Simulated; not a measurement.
# Rb on Ag(111): change of the work function, part 3 of 5

How does Rb on the hcp site change the work function of Ag(111) as the layer fills?

Plane-wave DFT, PBE, built-in PAW (the session's first sound run).

So far, work function, upper face (eV): step 2 (the clean slab) 4.47; step 3 (37 atoms, coverage 0.111 ML, cell 3x3) 1.72.

## 4. Adsorbate added, k-mesh 6×6×1, coverage 0.25 ML

System of this step: Rb/Ag(111). The cell holds 17 atoms: 16 Ag and 1 Rb. Cell: a = 5.784 Å, b = 5.784 Å, c = 28.611 Å, α = 90.0°, β = 90.0°, γ = 60.0°. Vacuum lies along c.

Another coverage, to see how the dipoles act on each other as their distance changes.

File input.yaml:

```yaml
crystal:
  lattice:
    - [5.7841334702, 1.0e-10, 0.0]
    - [2.892066735, 5.0092065241, 0.0]
    - [0.0, 0.0, 28.6108846567]
  atoms:
    - { symbol: Ag, position: [0.0, 0.0, 0.3145655966] }
    - { symbol: Ag, position: [0.1666666667, 0.1666666667, 0.3970993116] }
    - { symbol: Ag, position: [0.3333333333, 0.3333333333, 0.4805878319] }
    - { symbol: Ag, position: [0.0, 0.0, 0.5648633886] }
    - { symbol: Ag, position: [0.0, 0.5, 0.3145655966] }
    - { symbol: Ag, position: [0.1666666667, 0.6666666667, 0.3970993116] }
    - { symbol: Ag, position: [0.3333333333, 0.8333333333, 0.4805878319] }
    - { symbol: Ag, position: [0.0, 0.5, 0.5648633886] }
    - { symbol: Ag, position: [0.5, 0.0, 0.3145655966] }
    - { symbol: Ag, position: [0.6666666667, 0.1666666667, 0.3970993116] }
    - { symbol: Ag, position: [0.8333333333, 0.3333333333, 0.4805878319] }
    - { symbol: Ag, position: [0.5, 0.0, 0.5648633886] }
    - { symbol: Ag, position: [0.5, 0.5, 0.3145655966] }
    - { symbol: Ag, position: [0.6666666667, 0.6666666667, 0.3970993116] }
    - { symbol: Ag, position: [0.8333333333, 0.8333333333, 0.4805878319] }
    - { symbol: Ag, position: [0.5, 0.5, 0.5648633886] }
    - { symbol: Rb, position: [0.3333333333, 0.3333333333, 0.6854344034] }
kpoints:
  mp_grid: { grid: [6, 6, 1] }
hamiltonian:
  xc: pbe
scf:
  occupations: { method: fermi_dirac, width: 0.1 }
  convergence: { dr2_threshold: 1.0e-08 }
efield:
  axis: 3
  dipole_correction: true
  ramp_position: 0.97
  ramp_width: 0.06
relax:
  f_tol: 0.02
  max_steps: 60
  constraints: [{ sites: [0, 1, 4, 5, 8, 9, 12, 13] }]
output:
  bader: true
  dos: { projected: true, e_range: [-8, 4] }
  write_potential: true
  write_density: true
  volumetric_format: npy
  elf: true
```

Started as:

```
$ dft run input.yaml --threads 4 --pin off --max-ram 12288MiB --backend cpu --events-out ev --progress --plain --runs-dir out
```

Numbers of over 12 decimals in the logs are rounded to 6 here.

Log:

```text
[...]
Crystal: 17 atoms, lattice volume = 828.969 Å³
Basis set: ecut = 420 eV, 16295 PW (Γ), exchange–correlation on 80×80×384 points (8 copies of the dense FFT grid, shifted against one another)
Bands: 188, of which v1, the nominal top of the filled ones, is band 157 counted from 1 (156 counted from 0)
Symmetry: 6 space group operations
[...]
k-points: 7 of 36 (time reversal used)
[...]
SCF iter   1: F=—  HF=-124714.142440 eV  |F-HF|=—  |Δ(HF+E_count)|=         —  Δρ=1.75e-3  dr2=3.16e-1  ethr=1.77e-3  p=0.389 e·Å  D=8.50e-2 V/Å  ΔV_dip=-2.43 eV  dr2_dipole=4.31e-4  V_vac-E_F(+/−)=1.94/4.37 eV  ⟨swp⟩=6.4  Hψ=5255  notcnv=0  defer=80
[...]
SCF iter  11: F=-124714.127024 eV  HF=-124714.127024 eV  |F-HF|=9.90e-10  |Δ(HF+E_count)|=   5.08e-9  Δρ=4.26e-7  dr2=3.01e-9  ethr=3.19e-12  p=0.369 e·Å  D=8.05e-2 V/Å  ΔV_dip=-2.30 eV  dr2_dipole=1.12e-11  V_vac-E_F(+/−)=2.10/4.40 eV  ⟨swp⟩=15.6  Hψ=10786  notcnv=0
SCF 1 converged in 11 iterations: F = -124714.127024 eV  dr2 = 3.01e-9
[...]
relax step   1: F+E_penalty+E_count = -124714.12702375 eV  Δ(F+E_penalty+E_count) = +0.000e0 eV  max|allowed force component| = 3.498e-1 eV/Å  Δτ_max = 0.0000 Å  (11 SCF iters, accepted)
[...]
SCF iter   8: F=-124714.151391 eV  HF=-124714.151391 eV  |F-HF|=8.88e-10  |Δ(HF+E_count)|=   1.43e-8  Δρ=6.21e-7  dr2=4.99e-9  ethr=3.19e-12  p=0.374 e·Å  D=8.16e-2 V/Å  ΔV_dip=-2.34 eV  dr2_dipole=6.00e-12  V_vac-E_F(+/−)=2.07/4.41 eV  ⟨swp⟩=14.4  Hψ=9165  notcnv=0
SCF 2 converged in 8 iterations: F = -124714.151391 eV  dr2 = 4.99e-9
[...]
relax step   2: F+E_penalty+E_count = -124714.15139059 eV  Δ(F+E_penalty+E_count) = -2.437e-2 eV  max|allowed force component| = 3.268e-1 eV/Å  Δτ_max = 0.0568 Å  (8 SCF iters, accepted)
SCF iter   1: F=—  HF=-124714.205638 eV  |F-HF|=—  |Δ(HF+E_count)|=         —  Δρ=8.09e-4  dr2=1.48e-2  ethr=6.74e-5  p=0.374 e·Å  D=8.16e-2 V/Å  ΔV_dip=-2.34 eV  dr2_dipole=3.59e-3  V_vac-E_F(+/−)=2.08/4.41 eV  ⟨swp⟩=6.9  Hψ=3263  notcnv=0  defer=99
[...]
SCF iter  10: F=-124714.204467 eV  HF=-124714.204467 eV  |F-HF|=1.22e-9  |Δ(HF+E_count)|=   3.54e-9  Δρ=4.78e-7  dr2=3.41e-9  ethr=3.19e-12  p=0.392 e·Å  D=8.55e-2 V/Å  ΔV_dip=-2.45 eV  dr2_dipole=5.75e-10  V_vac-E_F(+/−)=1.97/4.42 eV  ⟨swp⟩=9.1  Hψ=8087  notcnv=0
SCF 3 converged in 10 iterations: F = -124714.204467 eV  dr2 = 3.41e-9
[...]
relax step   3: F+E_penalty+E_count = -124714.20446725 eV  Δ(F+E_penalty+E_count) = -5.308e-2 eV  max|allowed force component| = 1.577e-1 eV/Å  Δτ_max = 0.1944 Å  (10 SCF iters, accepted)
[...]
relax step   4: F+E_penalty+E_count = -124714.21795378 eV  Δ(F+E_penalty+E_count) = -1.349e-2 eV  max|allowed force component| = 4.994e-2 eV/Å  Δτ_max = 0.1937 Å  (10 SCF iters, accepted)
SCF iter   1: F=—  HF=-124714.218165 eV  |F-HF|=—  |Δ(HF+E_count)|=         —  Δρ=1.38e-4  dr2=3.70e-4  ethr=1.32e-6  p=0.407 e·Å  D=8.87e-2 V/Å  ΔV_dip=-2.54 eV  dr2_dipole=1.95e-5  V_vac-E_F(+/−)=1.88/4.42 eV  ⟨swp⟩=4.0  Hψ=2546  notcnv=0  defer=101
[...]
SCF iter   8: F=-124714.218886 eV  HF=-124714.218886 eV  |F-HF|=5.24e-10  |Δ(HF+E_count)|=  5.38e-10  Δρ=2.55e-7  dr2=2.23e-9  ethr=3.19e-12  p=0.404 e·Å  D=8.81e-2 V/Å  ΔV_dip=-2.52 eV  dr2_dipole=8.74e-13  V_vac-E_F(+/−)=1.90/4.42 eV  ⟨swp⟩=14.0  Hψ=9043  notcnv=0
SCF 5 converged in 8 iterations: F = -124714.218886 eV  dr2 = 2.23e-9
relax step   5: F+E_penalty+E_count = -124714.21888625 eV  Δ(F+E_penalty+E_count) = -9.325e-4 eV  max|allowed force component| = 2.856e-3 eV/Å  Δτ_max = 0.0302 Å  (8 SCF iters, accepted)
[...]
SCF converged after 8 iterations
Free energy (F): -124714.218886 eV
[...]
Internal energy: -124714.003714 eV  (E = F + TS)
E sigma→0 (E₀):  -124714.111300 eV
Entropy (-TS):   -0.215172 eV (-12.657 meV/atom)
Fermi energy:    4.177544 eV
Dipole field:    D = 0.088134 V/Å  (p = 0.403757 e·Å, saw-weighted, corrected)
Work function:   Φ+ = 1.8975 eV   Φ− = 4.4191 eV
[...]
--- Forces (eV/Å), atoms counted from 1 ---
  atom   1  Ag    -0.00000000    -0.00000000    -0.13991634
  atom   2  Ag    -0.00731814    -0.00422513     0.13007345
  atom   3  Ag    -0.00000000     0.00000000     0.00024638
  atom   4  Ag     0.00000000     0.00000000     0.00036053
  atom   5  Ag     0.00168502    -0.00097284    -0.13488870
  atom   6  Ag    -0.00000000     0.00845026     0.13007345
  atom   7  Ag     0.00131137    -0.00075712     0.00010177
  atom   8  Ag    -0.00011783     0.00006803    -0.00006941
  atom   9  Ag    -0.00000000     0.00194569    -0.13488870
  atom  10  Ag     0.00731814    -0.00422513     0.13007345
  atom  11  Ag    -0.00000000     0.00151423     0.00010177
  atom  12  Ag     0.00000000    -0.00013606    -0.00006941
  atom  13  Ag    -0.00168502    -0.00097284    -0.13488870
  atom  14  Ag     0.00000000     0.00000000     0.15079410
  atom  15  Ag    -0.00131137    -0.00075712     0.00010177
  atom  16  Ag     0.00011783     0.00006803    -0.00006941
  atom  17  Rb     0.00000000    -0.00000000     0.00285641
  max |Σ_I F_I| component: 7.63e-6 eV/Å
--- Band table (eV; the first three rows and the last of 7) ---
  k-point 0: bands = [... 153 lower, 4.2172, 4.2365, 4.2365, 4.4626, 4.9493, 4.9788, 4.9788, 5.4430, ... 27 higher]
  k-point 1: bands = [... 153 lower, 3.4997, 4.0321, 4.0394, 4.0819, 4.6571, 4.6784, 4.7282, 4.8462, ... 27 higher]
  k-point 2: bands = [... 153 lower, 3.5366, 3.6207, 3.8595, 3.8631, 4.5215, 4.5322, 4.6808, 5.4942, ... 27 higher]
  k-point 6: bands = [... 153 lower, 1.6242, 3.0750, 3.0773, 3.0803, 5.0521, 5.0761, 5.0929, 5.8610, ... 27 higher]
--- Relaxed structure (5 steps of the walk, 5 accepted, 0 SCFs on fresh bases) ---
  F+E_penalty+E_count = -124714.21888625 eV   max|allowed force component| = 2.856e-3 eV/Å
  atoms:
[...]
- { symbol: Ag, position: [0.166667, 0.166667, 0.3970993116] }
    - { symbol: Ag, position: [0.333333, 0.333333, 0.480307] }
    - { symbol: Ag, position: [1.3061447348317423e-17, 1.435482373231542e-17, 0.568396] }
    - { symbol: Ag, position: [0.0, 0.5, 0.3145655966] }
    - { symbol: Ag, position: [0.166667, 0.666667, 0.3970993116] }
    - { symbol: Ag, position: [0.331999, 0.834001, 0.480720] }
    - { symbol: Ag, position: [-0.00180211, 0.500901, 0.564459] }
    - { symbol: Ag, position: [0.5, 1.3061447347105735e-17, 0.3145655966] }
    - { symbol: Ag, position: [0.666667, 0.166667, 0.3970993116] }
    - { symbol: Ag, position: [0.834001, 0.331999, 0.480720] }
    - { symbol: Ag, position: [0.500901, -0.00180211, 0.564459] }
    - { symbol: Ag, position: [0.5, 0.5, 0.3145655966] }
    - { symbol: Ag, position: [0.666667, 0.666667, 0.3970993116] }
    - { symbol: Ag, position: [0.834001, 0.834001, 0.480720] }
    - { symbol: Ag, position: [0.500901, 0.500901, 0.564459] }
    - { symbol: Rb, position: [0.333333, 0.333333, 0.670939] }
--- Bader charges: 17 sites ---
  site symbol  charge [e]  shift [e]
     0     Ag     -0.0147     0.0000
     1     Ag      0.0154     0.0000
     2     Ag      0.0047     0.0000
     3     Ag     -0.1611     0.0000
     4     Ag     -0.0151     0.0000
     5     Ag      0.0154     0.0000
     6     Ag      0.0051     0.0000
     7     Ag     -0.1419     0.0000
     8     Ag     -0.0151     0.0000
     9     Ag      0.0154     0.0000
    10     Ag      0.0051     0.0000
    11     Ag     -0.1419     0.0000
    12     Ag     -0.0151     0.0000
    13     Ag      0.0179     0.0000
    14     Ag      0.0051     0.0000
    15     Ag     -0.1419     0.0000
    16     Rb      0.5624     0.0000
  estimated error of the sums over rays = 3.0e-4 e
```

Elapsed: 5.5 min, on 4 threads of Arm Neoverse N1, shared host; peak memory 3.5 GiB.

The steps of the relaxation:

```csv
step,energy less that of the first step (eV),largest force component (eV/Å)
1,0.0000,0.3498
2,-0.0244,0.3268
3,-0.0774,0.1577
4,-0.0909,0.0499
5,-0.0919,0.0029
```

Forces are held to the 6 operations that the run works with; a distortion that breaks them can't arise in this run.

The atoms that moved most (Å):

```csv
atom,dx,dy,dz,length
Rb17,0.000,0.000,-0.415,0.415
Ag4,0.000,0.000,0.101,0.101
Ag8,-0.008,0.005,-0.012,0.015
Ag16,0.008,0.005,-0.012,0.015
Ag12,0.000,-0.009,-0.012,0.015
Ag3,0.000,0.000,-0.008,0.008
Ag15,0.006,0.003,0.004,0.008
Ag7,-0.006,0.003,0.004,0.008
```

Final coordinates:

```cif
data_structure
_symmetry_space_group_name_H-M 'P 1'
_symmetry_Int_Tables_number 1
_cell_length_a 5.7841
_cell_length_b 5.7841
_cell_length_c 28.6109
_cell_angle_alpha 90.000
_cell_angle_beta 90.000
_cell_angle_gamma 60.000
_cell_volume 828.97
loop_
_atom_site_label
_atom_site_type_symbol
_atom_site_fract_x
_atom_site_fract_y
_atom_site_fract_z
_atom_site_occupancy
Ag1 Ag 0.00000 0.00000 0.31457 1
Ag2 Ag 0.16667 0.16667 0.39710 1
Ag3 Ag 0.33333 0.33333 0.48031 1
Ag4 Ag 0.00000 0.00000 0.56840 1
Ag5 Ag 0.00000 0.50000 0.31457 1
Ag6 Ag 0.16667 0.66667 0.39710 1
Ag7 Ag 0.33200 0.83400 0.48072 1
Ag8 Ag 0.99820 0.50090 0.56446 1
Ag9 Ag 0.50000 0.00000 0.31457 1
Ag10 Ag 0.66667 0.16667 0.39710 1
Ag11 Ag 0.83400 0.33200 0.48072 1
Ag12 Ag 0.50090 0.99820 0.56446 1
Ag13 Ag 0.50000 0.50000 0.31457 1
Ag14 Ag 0.66667 0.66667 0.39710 1
Ag15 Ag 0.83400 0.83400 0.48072 1
Ag16 Ag 0.50090 0.50090 0.56446 1
Rb17 Rb 0.33333 0.33333 0.67094 1
```

This step gave:

- energy at zero smearing: -124714.1113 eV
- work function, upper face: 1.897 eV
- work function, lower face: 4.419 eV
- dipole along the normal: 0.4038 e·Å
- step between the vacuum levels: -2.522 eV

Running mean over 2.361 Å of the planar mean; the ramp of the sawtooth is left out. Table of electron's electrostatic potential energy less the Fermi level by z:

z (Å), electron's electrostatic potential energy less the Fermi level (eV) and a bar from the least value:
```
      3.5       4.42 ##############################
      4.0       4.42 ##############################
      4.5       4.42 ##############################
      5.0       4.41 ##############################
      5.5       4.40 ##############################
      6.0       4.34 ##############################
      6.5       4.16 #############################
      7.0       3.46 ###########################
      7.5       1.16 #####################
      8.0      -2.29 ###########
      8.5      -4.99 ###
      9.0      -5.89 #
      9.5      -6.04 
     10.0      -6.06 
     10.5      -6.07 
     11.0      -6.08 
     11.5      -6.05 
     12.0      -5.93 
     12.5      -5.85 #
     13.0      -5.89 #
     13.5      -5.99 
     14.0      -5.97 
     14.5      -5.74 #
     15.0      -5.62 #
     15.5      -5.75 #
     16.0      -5.92 
     16.5      -5.59 #
     17.0      -3.89 ######
     17.5      -1.36 #############
     18.0      -0.36 ################
     18.5      -1.18 ##############
     19.0      -1.91 ############
     19.5      -2.19 ###########
     20.0      -1.72 ############
     20.5      -0.26 #################
     21.0       0.97 ####################
     21.5       1.43 #####################
     22.0       1.63 ######################
     22.5       1.75 ######################
     23.0       1.82 #######################
     23.5       1.86 #######################
     24.0       1.88 #######################
     24.5       1.89 #######################
     25.0       1.89 #######################
```

The density of states has structure finer than the step of the table below, so its rows give means over 0.5 eV, whole bins alone (the curve runs from -8 to 1.98 eV). Peaks (eV: height): -5.29: 78.5, -4.60: 116, -4.42: 72.2, -3.94: 76.5, -3.43: 75.7, -3.10: 89.8, -2.98: 89.1.

Density of states against energy, zero at the Fermi level; means over each step:

```
energy (eV)  density of states (states/eV a cell)
       -7.5                                 0.129
       -7.0                                  1.21
       -6.5                                  2.21
       -6.0                                  31.0
       -5.5                                  48.1
       -5.0                                  36.7
       -4.5                                  61.8
       -4.0                                  51.1
       -3.5                                  54.8
       -3.0                                  44.5
       -2.5                                  4.26
       -2.0                                  4.57
       -1.5                                  3.16
       -1.0                                  5.16
       -0.5                                  4.07
        0.0                                  6.12
        0.5                                  7.12
        1.0                                  4.92
        1.5                                  7.96
```

Projected DOS per atom over height of the atomic layer and energy from the Fermi level. Layers: Ag4 Ag4 Ag4 Ag4 Rb from below.

Ten even steps from '_' (0.00 states/eV) to '@' (4.09 states/eV), each cell a mean:
```
__________
__________
________::
________..
________..
__________
__________
__________
__________
__________
::----..__
%%%%%%##__
@@**##@@__
@@++**@@__
@@@@%%@@__
++++++++__
**######__
--%%##--__
__________
__________
__________
__________
```
Columns: height of the atomic layer (Å) from 9 to 19.2 (not evenly spaced); rows upwards: energy from the Fermi level (eV) from -7.96 to 1.95.

Valence density in the ca plane at fractional y = 0.332, with atoms of Ag and Rb within 0.2 Å of it. It is the smooth field of the valence electrons, not physical close to the nuclei.

Ten steps, logarithmic in the rise over the least value, from '0' (0 e/Å³) to '9' (17 e/Å³), each cell a mean:
```
11112221135664211222100000000000000000000000
11111111248996311111100000000000000000000000
10011111258997311111000000000000000000000000
11111211136885211111100000000000000000000000
21123321123443112232100000000000000000000000
21134432111221112443210000000000000000000000
21124432111221112443210001111000000000000000
21123321123543112232110123432100000000000000
11111111147885211111100135554200000000000000
10011111258997311111100245455310000000000000
11111111248996311111100245554200000000000000
11112221135664211222100124543100000000000000
21123432112322112333110012221000000000000000
31134532111111112443210000000000000000000000
21123432112322112343210000000000000000000000
```
Columns run along c (16.0 Å, from fractional 0.34 to 0.90 of the cell), rows up along a (5.8 Å). Atoms in or near the plane, at fractional coordinates: Ag at (0.48, 0.33), Ag at (0.48, 0.83), Rb at (0.67, 0.33).

Electrostatic potential energy in the ca plane at fractional y = 0.332, with atoms of Ag and Rb within 0.2 Å of it. With pseudopotentials it is smooth inside the atoms' cores, unlike the true potential.

Values in eV, 8 rows by 16 columns, each cell a mean:
```
  6   4   4  -9 -25   1   3   6   7   7   6   6   7   7   7   7
  6   5   5 -14 -31   0   5   7   7   7   6   6   7   7   7   7
  3  -3   0   1  -7   4  -3   3   7   6   5   6   7   7   7   7
  2  -6  -3   4   1   5  -8   2   5  -1   2   5   6   7   7   7
  6   4   4 -10 -25   2   3   5  -1 -30 -14   4   6   7   7   7
  6   5   5 -15 -31   0   6   6  -3 -34 -19   4   6   7   7   7
  3  -3   0   1  -7   4  -3   3   3 -12  -3   5   6   7   7   7
  2  -6  -3   4   2   5  -8   2   6   4   5   6   6   7   7   7
```
Columns run along c (16.0 Å, from fractional 0.34 to 0.90 of the cell; values clipped at the 3rd and 97th percentile), rows up along a (5.8 Å). Atoms in or near the plane, at fractional coordinates: Ag at (0.48, 0.33), Ag at (0.48, 0.83), Rb at (0.67, 0.33).

ELF in the ca plane at fractional y = 0.332, with atoms of Ag and Rb within 0.2 Å of it. It is the smooth field of the valence electrons, not physical close to the nuclei.

Ten even steps from '0' (0.00) to '9' (0.86), each cell a mean:
```
11112221124553211222222110000001222211000000
11111222236875212222222111000112222211000000
11111222247985312222222211111122332211000000
11112222235764212222222110000011222211000000
21122322123332112222222100000000122211000000
21123432111221112343221000111000012211000000
21123432111221112333221015664200001221100000
21122221123432112222210169998620001221100000
11111222235764212222210499789841001221100000
11111222247985212222211597149951001121100000
11111222236875212222210598469951001221100000
11112221124553211222210289999730001221100000
21123322112222112332221037987410001221100000
21123432111111112343221002332100012221000000
21123322112222112333222100000000112211000000
```
Columns run along c (16.0 Å, from fractional 0.34 to 0.90 of the cell), rows up along a (5.8 Å). Atoms in or near the plane, at fractional coordinates: Ag at (0.48, 0.33), Ag at (0.48, 0.83), Rb at (0.67, 0.33).

The relaxation took 5 steps and lowered the energy by 0.092 eV; the largest force on the free atoms ends at 0.0029 eV/Å.

By hand: a sheet of dipoles makes a step −p/(ε₀A) in the electron's potential. With e/ε₀ = 180.95 V·Å, p = 0.4038 e·Å and A = 28.97 Å², that is −180.95 × (0.4038) / 28.97 = -2.522 eV, and the two vacuum levels of the run differ by -2.522 eV.

The covered face has 1.90 eV, -2.57 eV against the clean one; the bare back face has moved by -0.03 eV, a measure of how thin the slab is.

## 5. Work function against coverage

This step: plane-wave DFT, PBE, built-in PAW; work function against coverage.

The runs are now put side by side.

Numbers from this step:

```
work function of the clean face     : 4.469 eV
largest change of the work function : -2.747 eV
```

Table of work function of the covered face by coverage:

| coverage (adsorbates/nm²) | work function of the covered face (eV) |
| --- | --- |
| 0.00 | 4.47 |
| 1.53 | 1.72 |
| 3.45 | 1.90 |

The dipole per adsorbate comes from the change of the cell's dipole. Coverage, by row:

```
coverage (1/nm²)  coverage (ML)  work function (eV)  change (eV)  dipole per adsorbate, positive end outwards (debye)  mean height of the added atoms over the highest substrate atom (Å)
           1.534         0.1111               1.723       -2.747                                                  4.6                                                               2.914
           3.451           0.25               1.897       -2.572                                                1.955                                                               2.934
```

(Continued in part 4 of 5.)

[Logs are printed without paths, hosts, clocks, repeated set-up lines and the standing remarks that a program may print on its own settings, such as how far it seeks lower states.]

[Hosts, paths, dates, database ids (printed as entryN), source tags and the programs' standing remarks are cut or masked in the printed files.]

[Maps of the electrostatic potential energy from the program leave out the sawtooth potential of an applied field or a dipole correction, so their vacuum need not be flat; planar profiles and work functions include it.]
